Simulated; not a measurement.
# Simulated STM of Au(331)

Aim: Tersoff-Hamann images and vacuum spectra of Au(331).

Program: an electronic-structure code. Level of theory: plane-wave DFT, PBE, built-in PAW, in the first sound run; inputs show where later runs differ. Results are calculated unless marked as measured.

Most raw output is cut from this account.

**1. Starting point**

The cell holds 10 atoms: 10 Au. Cell: a = 2.885 Å, b = 6.451 Å, c = 25.424 Å, α = 90.0°, β = 90.0°, γ = 102.9°. Vacuum lies along c.

**2. Relaxation**

The structure is relaxed first, because levels and dipoles at a surface follow the positions of the outer atoms.

input.yaml reads:

```yaml
crystal:
  lattice:
    - [2.88499567, 0.0, 0.0]
    - [-1.44249783, 6.28770228, 0.0]
    - [0.0, 0.0, 25.4241457477]
  atoms:
    - { symbol: Au, position: [0.05263158, 0.10526316, 0.3343278506] }
    - { symbol: Au, position: [0.73684211, 0.47368421, 0.3711438838] }
    - { symbol: Au, position: [0.42105263, 0.84210526, 0.407959917] }
    - { symbol: Au, position: [0.10526316, 0.21052632, 0.4447759502] }
    - { symbol: Au, position: [0.78947368, 0.57894737, 0.4815919834] }
    - { symbol: Au, position: [0.47368421, 0.94736842, 0.5184080166] }
    - { symbol: Au, position: [0.15789474, 0.31578947, 0.5552240498] }
    - { symbol: Au, position: [0.84210526, 0.68421053, 0.592040083] }
    - { symbol: Au, position: [0.52631579, 0.05263158, 0.6288561162] }
    - { symbol: Au, position: [0.21052632, 0.42105263, 0.6656721494] }
kpoints:
  mp_grid: { grid: [10, 5, 1] }
hamiltonian:
  xc: pbe
scf:
  occupations: { method: fermi_dirac, width: 0.1 }
  convergence: { dr2_threshold: 1.0e-08 }
efield:
  axis: 3
  dipole_correction: true
  ramp_position: 0.97
  ramp_width: 0.06
relax:
  f_tol: 0.015
  max_steps: 90
  constraints: [{ sites: [0, 1, 2] }]
output:
  write_potential: true
  write_density: true
  volumetric_format: npy
```

Started as:

```bash
$ dft run input.yaml --threads 4 --pin off --max-ram 6144MiB --backend cpu --events-out ev --progress --plain --runs-dir out
```

It took 4.1 min on 4 threads of Arm Neoverse V1, shared host; peak memory 1.8 GiB; 16 min of CPU time.

The steps of the relaxation:

```tsv
step	energy less that of the first step (eV)	largest force component (eV/Å)
1	0.0000	0.6827
2	-0.1490	0.1968
3	-0.2192	0.0973
4	-0.2259	0.0140
5	-0.2263	0.0055
6	-0.2264	0.0027
```

The atoms that moved most (Å):

```tsv
atom	dx	dy	dz	length
Au8	-0.010	0.171	0.430	0.463
Au9	-0.011	0.096	0.421	0.432
Au6	-0.006	0.064	0.264	0.272
Au10	-0.012	0.053	0.256	0.262
Au7	-0.008	0.155	0.193	0.248
Au4	-0.001	-0.002	0.158	0.158
Au5	-0.004	0.091	0.123	0.153
```

The relaxed structure:

```cif
data_structure
_symmetry_space_group_name_H-M 'P 1'
_symmetry_Int_Tables_number 1
_cell_length_a 2.8850
_cell_length_b 6.4510
_cell_length_c 25.4241
_cell_angle_alpha 90.000
_cell_angle_beta 90.000
_cell_angle_gamma 102.921
_cell_volume 461.19
loop_
_atom_site_label
_atom_site_type_symbol
_atom_site_fract_x
_atom_site_fract_y
_atom_site_fract_z
_atom_site_occupancy
Au1 Au 0.05263 0.10526 0.33433 1
Au2 Au 0.73684 0.47368 0.37114 1
Au3 Au 0.42105 0.84211 0.40796 1
Au4 Au 0.10462 0.21013 0.45098 1
Au5 Au 0.79539 0.59340 0.48644 1
Au6 Au 0.47676 0.95762 0.52879 1
Au7 Au 0.16739 0.34040 0.56282 1
Au8 Au 0.85217 0.71136 0.60896 1
Au9 Au 0.53014 0.06797 0.64540 1
Au10 Au 0.21053 0.42941 0.67574 1
```

Numbers from this step:

```
energy at zero smearing   : -131491.3402 eV
work function, upper face : 5.035 eV
dipole along the normal   : 4.83e-4 e·Å
```

The relaxation took 6 steps and lowered the energy by 0.23 eV; the largest force on the free atoms ends at 0.0027 eV/Å.

The work function of the upper face is 5.04 eV.

**3. Band densities for the images**

This step: plane-wave DFT, PBE, built-in PAW; Tersoff-Hamann images.

In the Tersoff-Hamann model the current follows the density of the states between the Fermi level and the bias, at the tip's place. That density is a faint tail, so the mesh is dense, empty bands are added and converged tightly, and narrow windows give the spectrum.

input.yaml reads:

```yaml
crystal:
  lattice:
    - [2.88499567, -1.1e-09, 0.0]
    - [-1.4424978325, 6.2877022806, 0.0]
    - [0.0, 0.0, 25.4241457477]
  atoms:
    - { symbol: Au, position: [0.05263158, 0.10526316, 0.3343278506] }
    - { symbol: Au, position: [0.736842105, 0.47368421, 0.3711438838] }
    - { symbol: Au, position: [0.42105263, 0.84210526, 0.407959917] }
    - { symbol: Au, position: [0.1046207856, 0.2101330061, 0.4509814758] }
    - { symbol: Au, position: [0.7953894419, 0.5933978688, 0.4864355704] }
    - { symbol: Au, position: [0.4767624061, 0.9576175392, 0.5287918661] }
    - { symbol: Au, position: [0.1673880194, 0.3404003749, 0.5628198419] }
    - { symbol: Au, position: [0.8521687298, 0.7113589784, 0.6089623493] }
    - { symbol: Au, position: [0.530141009, 0.0679731848, 0.6454035935] }
    - { symbol: Au, position: [0.2105292458, 0.4294080527, 0.6757426075] }
kpoints:
  mp_grid: { grid: [22, 10, 1] }
hamiltonian:
  xc: pbe
scf:
  occupations: { method: fermi_dirac, width: 0.05 }
  convergence: { dr2_threshold: 1.0e-09 }
  n_extra_bands: 22
efield:
  axis: 3
  dipole_correction: true
  ramp_position: 0.97
  ramp_width: 0.06
output:
  band_densities:
    - { e_range: [-0.05, 0] }
    - { e_range: [-0.4, 0] }
    - { e_range: [-1.2, 0] }
    - { e_range: [0, 0.05] }
    - { e_range: [0, 0.4] }
    - { e_range: [0, 1.2] }
    - { e_range: [-2.0, -1.8] }
    - { e_range: [-1.8, -1.6] }
    - { e_range: [-1.6, -1.4] }
    - { e_range: [-1.4, -1.2] }
    - { e_range: [-1.2, -1.0] }
    - { e_range: [-1.0, -0.8] }
    - { e_range: [-0.8, -0.6] }
    - { e_range: [-0.6, -0.4] }
    - { e_range: [-0.4, -0.2] }
    - { e_range: [-0.2, 0.0] }
    - { e_range: [0.0, 0.2] }
    - { e_range: [0.2, 0.4] }
    - { e_range: [0.4, 0.6] }
    - { e_range: [0.6, 0.8] }
    - { e_range: [0.8, 1.0] }
    - { e_range: [1.0, 1.2] }
    - { e_range: [1.2, 1.4] }
    - { e_range: [1.4, 1.6] }
    - { e_range: [1.6, 1.8] }
    - { e_range: [1.8, 2.0] }
  band_residual_tolerance: 0.0001
  dos: { projected: true, e_range: [-5, 4] }
  write_potential: true
  write_density: true
  volumetric_format: npy
```

It took 5 min on 4 threads; peak memory 5.6 GiB.

This step gave:

```
energy at zero smearing   : -131491.3748 eV
work function, upper face : 5.054 eV
dipole along the normal   : -4.90e-5 e·Å
decay constant at -0.05 V : 1.240 Å⁻¹
decay constant at -0.4 V  : 1.250 Å⁻¹
decay constant at -1.2 V  : 1.265 Å⁻¹
decay constant at +0.05 V : 1.235 Å⁻¹
decay constant at +0.4 V  : 1.217 Å⁻¹
decay constant at +1.2 V  : 1.106 Å⁻¹
```

Tip height over the top atom over a1 and a2. Constant current at the density 1.195e-06 e/Å^3, sample bias +0.4 V.

Ten even steps from '0' (4.12 Å) to '9' (4.70 Å):
```
11111111111111111111
00000000000000000000
00000000000000000000
00000000000000000000
00001111111100000000
22222222222222222222
33333333333333333333
55555555555555544445
66666666666666666666
77777777777777777777
88888888888888888888
99999999999999999999
99999999999999999999
99999999999999999999
99999999999999999999
99999999999999999999
99999999888888888899
88888888888888888888
77777777777777777777
66666666666666666666
44444444444444444444
33333333333333333333
22222222222222222222
```
Columns: a1 from 0 to 0.95; rows upwards: a2 from 0 to 0.978.

Tip height over the top atom over a1 and a2. Constant current at the density 1.107e-05 e/Å^3, sample bias +1.2 V.

Ten even steps from '_' (4.04 Å) to '@' (4.73 Å):
```
........................................
________________________________________
________________________________________
________________________________________
........................................
----------------------------------------
========================================
****************************************
########################################
%%%%%%%%%%%%%%%%%%%%%%%%%%%%%%%%%%%%%%%%
@@@@@@@@@@@@@@@@@@@@@@@@@@@@@@@@@@@@@@@@
@@@@@@@@@@@@@@@@@@@@@@@@@@@@@@@@@@@@@@@@
@@@@@@@@@@@@@@@@@@@@@@@@@@@@@@@@@@@@@@@@
@@@@@@@@@@@@@@@@@@@@@@@@@@@@@@@@@@@@@@@@
@@@@@@@@@@@@@@@@@@@@@@@@@@@@@@@@@@@@@@@@
@@@@@@@@@@@@@@@@@@@@@@@@@@@@@@@@@@@@@@@@
%%%%%%%%%%%%%%%%%%%%%%%%%%%%%%%%%%%%%%%%
########################################
****************************************
++++++++++++++++++++++++++++++++++++++++
========================================
::::::::::::::::::::::::::::::::::::::::
........................................
```
Columns: a1 from 0 to 0.95; rows upwards: a2 from 0 to 0.978.

Tip height over the top atom over a1 and a2. Constant current at the density 5.238e-06 e/Å^3, sample bias -0.05 V.

Values in Å, 12 rows by 16 columns, each cell a mean:
```
2.61 2.61 2.62 2.63 2.64 2.64 2.65 2.65 2.65 2.64 2.64 2.63 2.62 2.61 2.61 2.60
2.47 2.48 2.49 2.50 2.51 2.52 2.52 2.52 2.52 2.51 2.50 2.48 2.47 2.46 2.46 2.46
2.48 2.49 2.51 2.52 2.54 2.54 2.54 2.54 2.53 2.52 2.50 2.49 2.47 2.46 2.46 2.46
2.70 2.72 2.73 2.75 2.76 2.77 2.77 2.76 2.75 2.73 2.71 2.69 2.68 2.67 2.67 2.68
2.96 2.98 2.99 3.01 3.02 3.02 3.01 3.00 2.98 2.97 2.95 2.93 2.92 2.92 2.93 2.94
3.15 3.17 3.18 3.19 3.19 3.19 3.18 3.17 3.15 3.13 3.12 3.11 3.10 3.10 3.12 3.13
3.25 3.26 3.27 3.28 3.28 3.27 3.26 3.24 3.23 3.21 3.20 3.19 3.19 3.20 3.22 3.23
3.27 3.28 3.28 3.28 3.28 3.27 3.26 3.24 3.22 3.21 3.20 3.20 3.21 3.22 3.23 3.25
3.21 3.21 3.22 3.21 3.20 3.19 3.18 3.17 3.15 3.14 3.14 3.14 3.15 3.17 3.18 3.19
3.08 3.09 3.09 3.08 3.07 3.06 3.05 3.04 3.04 3.03 3.03 3.04 3.05 3.06 3.07 3.08
2.92 2.92 2.92 2.92 2.91 2.91 2.90 2.90 2.90 2.90 2.90 2.90 2.91 2.91 2.91 2.92
2.74 2.74 2.74 2.75 2.75 2.75 2.76 2.76 2.76 2.76 2.75 2.75 2.75 2.74 2.74 2.74
```
Columns: a1 from 0 to 0.95; rows upwards: a2 from 0 to 0.978.

Tip height over the top atom over a1 and a2. Constant current at the density 1.238e-04 e/Å^3, sample bias -1.2 V.

Ten even steps from '_' (2.45 Å) to '@' (3.28 Å):
```
........................................
______________............______________
________________________________________
________________________________________
______......................____________
::::::::::::::::::::::::::::::::::....::
------==================----------------
++++++++++++++++++++++++++++++++++++++++
******##############********************
####%%%%%%%%%%%%%%%%%%##################
%%%%%%@@@@@@@@@@@@%%%%%%%%%%%%%%%%%%%%%%
@@@@@@@@@@@@@@@@@@@@@@@@@@@@%%%%%%@@@@@@
@@@@@@@@@@@@@@@@@@@@@@@@@@@@@@@@@@@@@@@@
@@@@@@@@@@@@@@@@@@@@@@@@@@@@@@@@@@@@@@@@
@@@@@@@@@@@@@@@@@@@@@@@@@@@@@@@@@@@@@@@@
@@@@@@@@@@@@@@@@%%%%%%%%%%%%%%%%%%%%%%@@
%%%%%%%%%%%%%%%%%%%%%%%%######%%%%%%%%%%
########################################
****************************************
++++++++++++++++++++++++++++++++++++++++
========================================
::::------------------------------------
........::::::::::::::::::::::::::......
```
Columns: a1 from 0 to 0.95; rows upwards: a2 from 0 to 0.978.

Density over a1 and a2. Constant height 4.5 Å over the top atom, sample bias -0.05 V.

Ten even steps from '_' (0.55 × 1e-7 e/Å³) to '@' (2.21 × 1e-7 e/Å³):
```
........................................
________________________________________
________________________________________
________________________________________
________________________________________
________________________________________
........................................
::::::::::::::::::::::::::::::::::::::::
==========================--------------
++++++++++++++++++++++++++++++++++++++++
######################******************
%%%%%%%%%%%%%%%%%%%%%%%%############%%%%
@@@@@@@@@@@@@@@@@@@@@@%%%%%%%%%%%%%%%%@@
@@@@@@@@@@@@@@@@@@@@@@@@@@@@@@@@@@@@@@@@
@@@@@@@@@@@@@@@@@@@@@@@@@@@@@@@@@@@@@@@@
@@@@@@@@@@@@@@@@@@%%%%%%%%%%%%%%%%%%@@@@
%%%%%%%%%%%%%%%%%%%%############%%%%%%%%
##################**************########
********++++++++++++++++++++++++++++++**
========================================
----------------------------------------
::::::::::::::::::::::::::::::::::::::::
........................................
```
Columns: a1 from 0 to 0.95; rows upwards: a2 from 0 to 0.978.

The local density of states 4 A over the top atom by energy, zero at the Fermi level; values in e/(Å³ eV):

```tsv
energy (eV)	mean over the cell	over Au (atom 10)
-1.90	4.1e-6	8.5e-6
-1.70	3.3e-6	7.1e-6
-1.50	2.5e-6	5.1e-6
-1.30	3.7e-6	7.3e-6
-1.10	8.8e-6	1.7e-5
-0.90	7.4e-6	1.4e-5
-0.70	8.6e-6	1.5e-5
-0.50	8.7e-6	1.4e-5
-0.30	7.4e-6	1.4e-5
-0.10	1.0e-5	1.7e-5
-0.03	9.1e-6	1.6e-5
0.03	6.0e-6	9.7e-6
0.10	8.0e-6	1.4e-5
0.30	1.2e-5	2.2e-5
0.50	1.6e-5	2.9e-5
0.70	4.8e-5	8.5e-5
0.90	4.3e-5	8.1e-5
1.10	4.2e-5	7.7e-5
1.30	3.4e-5	6.3e-5
1.50	3.6e-5	6.1e-5
1.70	3.1e-5	6.2e-5
1.90	2.8e-5	4.7e-5
```

States from -0.4 to 0 eV. The planar mean of the window's density by height over the top atom:

```tsv
height over the top atom (Å)	planar mean of the window's density (e/Å³)
1.50	0.00124
1.75	7.4e-4
2.00	4.3e-4
2.25	2.4e-4
2.50	1.4e-4
2.75	7.5e-5
3.00	4.1e-5
3.25	2.3e-5
3.50	1.2e-5
3.75	6.6e-6
4.00	3.5e-6
4.25	1.9e-6
4.50	9.9e-7
4.75	5.3e-7
5.00	2.8e-7
5.25	1.5e-7
5.50	7.9e-8
5.75	4.2e-8
6.00	2.2e-8
6.25	1.2e-8
6.50	6.2e-9
6.75	3.3e-9
```

Projected DOS per atom over height of the atomic layer and energy from the Fermi level. Layers: Au Au Au Au Au Au Au Au Au Au from below.

Values in states/eV, 22 rows by 10 columns, each cell a mean:
```
0.16 0.17 0.18 0.17 0.15 0.15 0.16 0.20 0.17 0.14
0.11 0.12 0.16 0.18 0.17 0.19 0.19 0.16 0.13 0.12
0.12 0.13 0.15 0.15 0.14 0.14 0.14 0.15 0.13 0.12
0.15 0.19 0.18 0.17 0.17 0.17 0.16 0.18 0.20 0.17
0.14 0.19 0.17 0.17 0.18 0.18 0.17 0.16 0.19 0.15
0.21 0.23 0.21 0.22 0.23 0.23 0.22 0.20 0.22 0.21
0.26 0.24 0.19 0.21 0.22 0.22 0.22 0.18 0.22 0.24
0.31 0.24 0.24 0.25 0.26 0.25 0.26 0.22 0.22 0.29
0.29 0.25 0.24 0.23 0.22 0.21 0.23 0.23 0.24 0.27
0.28 0.26 0.24 0.27 0.24 0.24 0.27 0.24 0.26 0.27
0.30 0.28 0.24 0.27 0.23 0.23 0.26 0.24 0.28 0.29
0.33 0.29 0.26 0.28 0.23 0.24 0.28 0.26 0.30 0.32
0.39 0.29 0.28 0.29 0.24 0.24 0.30 0.28 0.32 0.39
1.23 1.10 0.96 0.84 0.66 0.63 0.86 1.00 1.25 1.29
3.02 2.78 2.22 2.26 2.49 2.50 2.20 2.12 2.54 2.87
3.94 3.22 2.04 2.32 1.93 1.95 2.35 2.01 3.36 3.33
2.89 2.55 1.79 2.02 1.91 1.95 2.08 1.85 2.60 2.50
3.13 2.32 2.41 1.96 2.01 2.04 2.10 2.28 2.30 2.99
2.56 2.46 2.08 1.94 1.96 2.02 1.79 2.23 2.28 2.41
2.75 2.64 2.39 2.44 2.62 2.47 2.48 2.40 2.40 2.79
1.72 2.17 2.26 2.18 2.27 2.38 2.14 2.07 2.03 1.76
1.69 2.00 2.62 2.19 2.20 2.31 2.31 2.59 1.94 1.92
```
Columns: height of the atomic layer (Å) from 8.5 to 17.2 (not evenly spaced); rows upwards: energy from the Fermi level (eV) from -4.97 to 3.92.

Band density in the cb plane at fractional x = 0.105, with atoms of Au within 0.2 Å of it.

Ten steps, logarithmic in the rise over the least value, from '0' (0.00 × 1e-3 Å⁻³) to '9' (3.96 × 1e-3 Å⁻³), each cell a mean:
```
12456676533444443333344434455555432100000000
12344555444443333334454444455554321100000000
01223444445433333444554456655544321100000000
00122334445544334444443467765443321100000000
00112344445544345654433456565443322100000000
00122445554443456654433356555444432110000000
00123456555443344344334444544556543210000000
00123456555433333343444444334677665321000000
01123455545433333333555554335787775421000000
01234455544434443335676776436798776431000000
12234555444345555445789887525799776431000000
12345655433467677545789887524577765421000000
23466666433588898755687776423456654321000000
23567788643688998754556665334455543211000000
24578798752578778753344443344555443210000000
24578798852456666543333333455555432110000000
23567777642345555433333333455555432100000000
```
Columns run along c (16.0 Å, from fractional 0.24 to 0.87 of the cell), rows up along b (6.5 Å). Atoms in or near the plane, at fractional coordinates: Au at (0.33, 0.11), Au at (0.45, 0.21), Au at (0.56, 0.34).

Band density in the cb plane at fractional x = 0.105, with atoms of Au within 0.2 Å of it.

Ten steps, logarithmic in the rise over the least value, from '0' (0.00 × 1e-2 Å⁻³) to '9' (3.73 × 1e-2 Å⁻³), each cell a mean:
```
12456776544555444444444444555554421100000000
11345555555665444444555445555554321100000000
01223444456665544445554556655544321000000000
00122344455665545555544567765543321100000000
00112344555555455555444567775544322100000000
00112345555544456655444567765555433210000000
00123455555544455454444456655566654210000000
00123456666544445554445554444677764321000000
01123456666544444444556655435788765421000000
01223455665444554444678875436798776421000000
11234555555455665445789986435798775421000000
12345555444567787545789887534677765321000000
12456766533578998644688776434456654321000000
23567788743578998754566665444555543210000000
23578799753468888644455544455555432210000000
23567799853456666544444444456555432100000000
13467787643445554444444434456655432100000000
```
Columns run along c (16.0 Å, from fractional 0.24 to 0.87 of the cell), rows up along b (6.5 Å). Atoms in or near the plane, at fractional coordinates: Au at (0.33, 0.11), Au at (0.45, 0.21), Au at (0.56, 0.34).

[end of part 1 of 2]

[Logs are printed without paths, hosts, clocks, repeated set-up lines and the standing remarks that a program may print on its own settings, such as how far it seeks lower states.]

[Hosts, paths, dates, database ids (printed as entryN), source tags and the programs' standing remarks are cut or masked in the printed files.]
